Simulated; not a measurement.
# Is the response still linear at 0.5 V/Å? ScCl3 monolayer

The dipole of a slab grows in proportion to a weak field along its normal. Does the weak-field slope carry to a strong field?

**Method.** Plane waves with PAW datasets (the program's set soft_2), PBE-D3(BJ); atoms held at their relaxed places, 18 Å of vacuum, dipole correction, cell area 35.15 Å², 12×12 k-points, smearing 0.05 eV. Without field the slab has a gap of 3.87 eV.

| run | field (V/Å) | dipole (e·Å) |
| --- | --- | --- |
| run 1 | −0.10 | −0.07742 |
| run 2 | 0.00 | 0.00000 |
| run 3 | 0.10 | 0.07742 |
| run 4 | 0.50 | ? |

Q: Estimate the withheld value from the rows shown.

A least-squares line through the 3 rows shown has slope 0.774200 and intercept 0.000000; no row lies more than 0.00001 e·Å off it. A perfect conductor with that slope would be 180.95 × 0.77420 / 35.15 = 3.99 Å thick. At 0.50 it gives 0.774200 × 0.50 + 0.000000 = 0.38710 e·Å, beyond the rows fitted. Rounding and scatter of the rows alone allow about ±0.00002 e·Å there.

The run itself gives 0.38733 e·Å: a miss of +0.00023 e·Å. That is under 1 % of the induced dipole, so the response is still linear.

**Limits.** Ions are held, so this is the electronic response. Of the series that stay linear within 1 %, this collection keeps about one in seven, and it keeps all that bend.

Wall times in the study that this comes from, which may hold more runs than are used here (ScCl3, 8 atoms), all on 4 threads of Intel Xeon Platinum 8375C at 2.90GHz (Ice Lake), shared host:

| run | level | k-mesh | cutoff | runs | wall time |
| --- | --- | --- | --- | --- | --- |
| cell relaxation | PBE-D3(BJ) | 6×6×1 | 420 eV | 1 | 51 s |
| SCF, bands and DOS | PBE-D3(BJ) | 12×12×1 | 420 eV | 2 | 32 to 33 s each |
| SCF and bands | PBE-D3(BJ) | 12×12×1 | 420 eV | 3 | 19 to 20 s each |
| relaxation of atoms | PBE-D3(BJ) | 6×6×1 | 420 eV | 2 | 10 s each |
| SCF | LDA | 6×6×1 | 420 eV | 2 | 4.7 to 5.1 s each |
| SCF | PBE | 6×6×1 | 420 eV | 2 | 4.8 to 5.1 s each |
| SCF | r2SCAN | 6×6×1 | 500 eV | 2 | 11 s each |
| SCF | HSE06 | 6×6×1 | 420 eV | 2 | 3.6 to 3.8 min each |
